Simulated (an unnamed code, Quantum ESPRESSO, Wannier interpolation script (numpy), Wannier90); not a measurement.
# Berry curvature and Hall response of 2H MoBrI monolayer, part 2 of 3

Wanted: a Wannier model of 2H MoBrI monolayer with spin–orbit coupling, checked against the run, and its Hall response.

Quantum ESPRESSO and Wannier90; PBE, plane waves, spinors with spin–orbit coupling; Wannier interpolation.

So far. Step 4 (The state with spin–orbit coupling): The run ends ferromagnetic, in the typed pattern.

## 8. Wannier90

Level of this step: PBE plane-wave DFT on spinors with spin-orbit coupling, PseudoDojo norm-conserving fully relativistic potentials; Wannier functions (Wannier90).

The subspace is chosen for smoothness across the zone with the frozen states kept; with no localisation steps the functions are the projections of the trial orbitals on that subspace.

File w.win:

```
num_wann = 28
num_bands = 94
exclude_bands = 1-8
dis_win_max = 18.61
dis_froz_max = 3.5
dis_num_iter = 100
dis_conv_tol = 1e-7
dis_mix_ratio = 0.8
num_iter = 0
conv_tol = 1e-6
conv_window = 4
num_print_cycles = 50
guiding_centres = true
spinors = true
spn_formatted = true
write_u_matrices = true
begin projections
f=0.000000,-0.000000,0.497186:s;d
f=0.333333,0.666667,0.604904:s;p
f=0.333333,0.666667,0.397910:s;p
end projections
begin unit_cell_cart
ang
 3.73693711 -0.00000000 -0.00000000
 -1.86846855 3.23628247 -0.00000000
 -0.00000000 -0.00000000 16.67000000
end unit_cell_cart
begin atoms_frac
Mo 0.00000000 -0.00000000 0.49718571
Br 0.33333333 0.66666667 0.60490405
I 0.33333333 0.66666667 0.39791025
end atoms_frac
mp_grid = 4 4 1
begin kpoints
 0.0000000000 0.0000000000 0.0000000000
 0.0000000000 0.2500000000 0.0000000000
 0.0000000000 0.5000000000 0.0000000000
 ... (the rest of the uniform mesh)
end kpoints
```

The run is started by

```sh
> OMP_NUM_THREADS=1 mpirun -n 4 wannier90.x w > wannier90.out
```

Output:

```text
[excerpt: banners, tables of k-points and intermediate centres left out]
                                    SYSTEM
                                    ------
                              Lattice Vectors (Ang)
                    a_1     3.736937  -0.000000  -0.000000
                    a_2    -1.868469   3.236282  -0.000000
                    a_3    -0.000000  -0.000000  16.670000
                   Unit Cell Volume:     201.60338  (Ang^3)
                        Reciprocal-Space Vectors (Ang^-1)
                    b_1     1.681373   0.970741   0.000000
                    b_2     0.000000   1.941482   0.000000
                    b_3     0.000000   0.000000   0.376916
 *----------------------------------------------------------------------------*
 |   Site       Fractional Coordinate          Cartesian Coordinate (Ang)     |
 +----------------------------------------------------------------------------+
 | mo   1   0.00000   0.00000   0.49719   |    0.00000  -0.00000   8.28809    |
 | br   1   0.33333   0.66667   0.60490   |   -0.00000   2.15752  10.08375    |
 | i    1   0.33333   0.66667   0.39791   |   -0.00000   2.15752   6.63316    |
 *----------------------------------------------------------------------------*
                                ------------
[... cut ...]
  WF centre and spread   10  ( -0.000000, -0.099584,  8.233091 )     1.87014723
  WF centre and spread   11  (  0.000000,  0.073364,  8.248398 )     1.53977058
  WF centre and spread   12  (  0.000000,  0.099959,  8.233091 )     1.87023024
  WF centre and spread   13  ( -0.000017,  2.157531, 10.083030 )     0.90966836
  WF centre and spread   14  ( -0.000017,  2.157531, 10.083292 )     0.90554358
  WF centre and spread   15  ( -0.000001,  2.157522, 10.059986 )     1.68402712
  WF centre and spread   16  ( -0.000002,  2.157523, 10.052268 )     1.67065490
  WF centre and spread   17  (  0.000013,  2.104394, 10.076151 )     1.38812495
  WF centre and spread   18  (  0.000010,  2.102740, 10.075170 )     1.39495096
  WF centre and spread   19  ( -0.000001,  2.212402, 10.076154 )     1.38817468
  WF centre and spread   20  ( -0.000002,  2.214096, 10.075176 )     1.39499236
  WF centre and spread   21  ( -0.000017,  2.157532,  6.652243 )     1.39659641
  WF centre and spread   22  ( -0.000017,  2.157532,  6.654555 )     1.41582660
  WF centre and spread   23  ( -0.000001,  2.157522,  6.608823 )     2.39990127
  WF centre and spread   24  ( -0.000002,  2.157523,  6.603025 )     2.35197785
  WF centre and spread   25  (  0.000017,  2.190145,  6.671059 )     2.15387491
  WF centre and spread   26  (  0.000017,  2.184173,  6.643135 )     2.12020811
  WF centre and spread   27  ( -0.000001,  2.122623,  6.671059 )     2.15397745
  WF centre and spread   28  ( -0.000001,  2.128939,  6.643134 )     2.12028604
  Sum of centres and spreads ( -0.000097, 34.520590,234.834579 )    48.76041399
         Spreads (Ang^2)       Omega I      =    35.409533652
        ================       Omega D      =     0.177744729
                               Omega OD     =    13.173135603
    Final Spread (Ang^2)       Omega Total  =    48.760413984
 Writing checkpoint file w.chk... done
 *---------------------------------------------------------------------------*
 |                               PLOTTING                                    |
 *---------------------------------------------------------------------------*
 *===========================================================================*
 *===========================================================================*
 All done: wannier90 exiting
```

Wannier90's subspace iteration was stopped at its cap, which is common practice; the check of the interpolation is the first test of the model.

This step gave:

| Property | Result |
| --- | --- |
| gauge-invariant spread | 35.41 Å² |
| diagonal spread | 0.1777 Å² |
| off-diagonal spread | 13.17 Å² |
| total spread | 48.76 Å² |

## 9. Check of the interpolation

Before any sum the model is held against the path.

File w.win:

```
(the same file with)
geninterp = true
```

The run is started by

```sh
> OMP_NUM_THREADS=1 postw90.x w > geninterp.out
```

Output:

```text
[excerpt: banners, tables of k-points and intermediate centres left out]
                                    SYSTEM
                                    ------
                              Lattice Vectors (Ang)
                    a_1     3.736937  -0.000000  -0.000000
                    a_2    -1.868469   3.236282  -0.000000
                    a_3    -0.000000  -0.000000  16.670000
                   Unit Cell Volume:     201.60338  (Ang^3)
                        Reciprocal-Space Vectors (Ang^-1)
                    b_1     1.681373   0.970741   0.000000
                    b_2     0.000000   1.941482   0.000000
                    b_3     0.000000   0.000000   0.376916
 *----------------------------------------------------------------------------*
 |   Site       Fractional Coordinate          Cartesian Coordinate (Ang)     |
 +----------------------------------------------------------------------------+
 | mo   1   0.00000   0.00000   0.49719   |    0.00000  -0.00000   8.28809    |
 | br   1   0.33333   0.66667   0.60490   |   -0.00000   2.15752  10.08375    |
 | i    1   0.33333   0.66667   0.39791   |   -0.00000   2.15752   6.63316    |
 *----------------------------------------------------------------------------*
 *-------------------------------- POSTW90 -----------------------------------*
 |  Number of Wannier Functions               :                28             |
 |  Number of electrons per state             :                 1             |
 |  Scissor shift applied to conduction bands :             0.000             |
 |  Number of valence bands                   :       not defined             |
 |  Fermi energy (eV)                         :             0.000             |
 |  Output verbosity (1=low, 5=high)          :                 1             |
[... cut ...]
 *----------------------------------------------------------------------------*
 *----------------------------------------------------------------------------*
 *------------------------Generic Band Interpolation--------------------------*
 |  Compute Properties at given k-points      :                 T             |
 |  Calculate band gradients                  :                 F             |
 |  Write data into a single file             :                 T             |
 *----------------------------------------------------------------------------*
 *---------------------------------- K-MESH ----------------------------------*
 +----------------------------------------------------------------------------+
 |                    Distance to Nearest-Neighbour Shells                    |
 |                    ------------------------------------                    |
 |          Shell             Distance (Ang^-1)          Multiplicity         |
 |          -----             -----------------          ------------         |
 +----------------------------------------------------------------------------+
 | The b-vectors are chosen automatically                                     |
 | The following shells are used:                       1,  2                 |
 +----------------------------------------------------------------------------+
 |                        Shell   # Nearest-Neighbours                        |
 |                        -----   --------------------                        |
 |                          1               2                                 |
 |                          2               6                                 |
 +----------------------------------------------------------------------------+
 | Completeness relation is fully satisfied [Eq. (B1), PRB 56, 12847 (1997)]  |
 +----------------------------------------------------------------------------+
 |                  b_k Vectors (Ang^-1) and Weights (Ang^2)                  |
 |                  ----------------------------------------                  |
 |            No.         b_k(x)      b_k(y)      b_k(z)        w_b           |
 |            ---        --------------------------------     --------        |
 +----------------------------------------------------------------------------+
 |                           b_k Directions (Ang^-1)                          |
 |                           -----------------------                          |
 |            No.           x           y           z                         |
 |            ---        --------------------------------                     |
 +----------------------------------------------------------------------------+
 Reading restart information from file w.chk :
 written on   at 21:34:50 ... done
 *---------------------------------------------------------------------------*
 |                      Generic Band Interpolation routines                  |
 *---------------------------------------------------------------------------*
 |                                All done.                                  |
 *---------------------------------------------------------------------------*
 *===========================================================================*
 *===========================================================================*
 All done: postw90 exiting
```

Wannier model against the run's bands. Electronic bands along the path, in eV, zero at the Fermi level; # counts the bands kept:

```tsv
point	#11	#12	#13	#14	#15	#16	#17	#18
Γ	-1.68	-0.73	-0.62	-0.60	0.22	0.33	0.42	0.59
halfway	-2.10	-1.04	-0.56	-0.53	0.12	0.49	0.64	0.70
M	-2.18	-1.26	-0.43	-0.23	0.66	0.91	1.05	1.17
halfway	-1.88	-0.93	-0.56	-0.17	0.64	0.76	0.92	1.35
K	-1.49	-0.93	-0.51	0.02	0.37	0.55	1.12	1.26
halfway	-2.12	-1.10	-0.65	-0.40	0.14	0.45	0.70	0.76
Γ	-1.68	-0.73	-0.62	-0.60	0.22	0.33	0.42	0.59
```

The same for DFT:

```tsv
point	#11	#12	#13	#14	#15	#16	#17	#18
Γ	-1.68	-0.73	-0.62	-0.60	0.22	0.33	0.42	0.59
M	-2.18	-1.26	-0.43	-0.23	0.66	0.91	1.05	1.17
K	-1.53	-0.96	-0.57	0.06	0.33	0.51	1.19	1.20
Γ	-1.68	-0.73	-0.62	-0.60	0.22	0.33	0.42	0.59
```

Numbers from this step:

| Item | Value |
| --- | --- |
| miss along the path near the Fermi energy, r.m.s. | 0.0258 eV |
| miss along the path near the Fermi energy, largest | 0.0902 eV |

## 10. Hall conductivity by postw90

postw90 sums the same curvature point by point at zero temperature, here on a coarse mesh as a check of size and sign.

File w.win:

```
(the same file with)
berry = true
berry_task = ahc
berry_kmesh = 48 48 1
berry_curv_adpt_kmesh = 5
berry_curv_adpt_kmesh_thresh = 200
fermi_energy_min = 0.5490
fermi_energy_max = 2.5490
fermi_energy_step = 0.1
```

The run is started by

```sh
> OMP_NUM_THREADS=1 mpirun -n 4 postw90.x w > ahc.out
```

Output:

```text
[excerpt: banners, tables of k-points and intermediate centres left out]
                                    SYSTEM
                                    ------
                              Lattice Vectors (Ang)
                    a_1     3.736937  -0.000000  -0.000000
                    a_2    -1.868469   3.236282  -0.000000
                    a_3    -0.000000  -0.000000  16.670000
                   Unit Cell Volume:     201.60338  (Ang^3)
                        Reciprocal-Space Vectors (Ang^-1)
                    b_1     1.681373   0.970741   0.000000
                    b_2     0.000000   1.941482   0.000000
                    b_3     0.000000   0.000000   0.376916
 *----------------------------------------------------------------------------*
 |   Site       Fractional Coordinate          Cartesian Coordinate (Ang)     |
 +----------------------------------------------------------------------------+
 | mo   1   0.00000   0.00000   0.49719   |    0.00000  -0.00000   8.28809    |
 | br   1   0.33333   0.66667   0.60490   |   -0.00000   2.15752  10.08375    |
 | i    1   0.33333   0.66667   0.39791   |   -0.00000   2.15752   6.63316    |
 *----------------------------------------------------------------------------*
 *-------------------------------- POSTW90 -----------------------------------*
 |  Number of Wannier Functions               :                28             |
 |  Number of electrons per state             :                 1             |
 |  Scissor shift applied to conduction bands :             0.000             |
 |  Number of valence bands                   :       not defined             |
 |  Fermi energy     :      21 steps from    0.549 to    2.549 eV             |
 |  Output verbosity (1=low, 5=high)          :                 1             |
[... cut ...]
 ==========    -0.0228    -0.2053     4.8833
 Fermi energy (ev):    1.5490
  Points triggering refinement:    0( 0.00%)
 AHC (S/cm)       x          y          z
 ==========    -0.0309    -0.1101    -2.5081
 Fermi energy (ev):    1.6490
  Points triggering refinement:    0( 0.00%)
 AHC (S/cm)       x          y          z
 ==========     0.0359     0.1263   -54.5836
 Fermi energy (ev):    1.7490
  Points triggering refinement:    0( 0.00%)
 AHC (S/cm)       x          y          z
 ==========    -0.0053    -0.0131  -176.5728
 Fermi energy (ev):    1.8490
  Points triggering refinement:    0( 0.00%)
 AHC (S/cm)       x          y          z
 ==========     0.0143    -0.1436  -200.3794
 Fermi energy (ev):    1.9490
  Points triggering refinement:    0( 0.00%)
 AHC (S/cm)       x          y          z
 ==========    -0.0375     0.0289    -5.9721
 Fermi energy (ev):    2.0490
  Points triggering refinement:    0( 0.00%)
 AHC (S/cm)       x          y          z
 ==========    -0.3829     1.7570   -65.6569
 Fermi energy (ev):    2.1490
  Points triggering refinement:    0( 0.00%)
 AHC (S/cm)       x          y          z
 ==========    -0.1791    -0.9568  -103.8881
 Fermi energy (ev):    2.2490
  Points triggering refinement:    0( 0.00%)
 AHC (S/cm)       x          y          z
 ==========     0.0306     0.4538   -74.7737
 Fermi energy (ev):    2.3490
  Points triggering refinement:    3( 0.13%)
 AHC (S/cm)       x          y          z
 ==========     0.0510    -0.1079    -3.3017
 Fermi energy (ev):    2.4490
  Points triggering refinement:    0( 0.00%)
 AHC (S/cm)       x          y          z
 ==========    -0.1053     0.3974   308.1312
 Fermi energy (ev):    2.5490
  Points triggering refinement:    2( 0.09%)
 AHC (S/cm)       x          y          z
 ==========     0.2236    -0.0203   414.3557
 *===========================================================================*
 *===========================================================================*
 All done: postw90 exiting
```

T = 0 K, mesh [48, 48, 1]. The anomalous Hall conductivity, xy by shift of the Fermi energy, zero at the Fermi energy typed for the model:

```tsv
shift of the Fermi energy (eV)	anomalous Hall conductivity, xy (e²/h)
-1.000	-0.098
-0.900	-0.062
-0.800	-0.182
-0.700	-1.11
-0.600	-1.06
-0.500	-0.525
-0.400	-0.611
-0.300	-0.177
-0.200	0.054
-0.100	0.021
0.000	-0.011
0.100	-0.235
0.200	-0.76
0.300	-0.862
0.400	-0.026
0.500	-0.283
0.600	-0.447
0.700	-0.322
0.800	-0.014
0.900	1.33
1.000	1.78
```

The scan is centred on the Fermi energy typed for the model. At zero temperature and on this coarse mesh it is a rough check: at zero shift it gives -0.011 against -0.014 from the script's dense sum, whose Fermi energy is moved by +60 meV.

(Part 2 of 3 ends here.)

[Logs and program files are shortened in this print: banners, set-up blocks, solver, clock and traceback lines can be left out without a mark of their own.]

[Logs are printed without paths, hosts, clocks, repeated set-up lines and the standing remarks that a program may print on its own settings, such as how far it seeks lower states.]

[Hosts, paths, dates, database ids (printed as entryN), source tags and the programs' standing remarks are cut or masked in the printed files.]

[Where a cell is said to come from a database of computed structures, the database is the Materials Project.]

[Lattice constants of own cells that a recipe calls measured were typed without a cited source.]

[This study's Quantum ESPRESSO runs used version 7.5.]
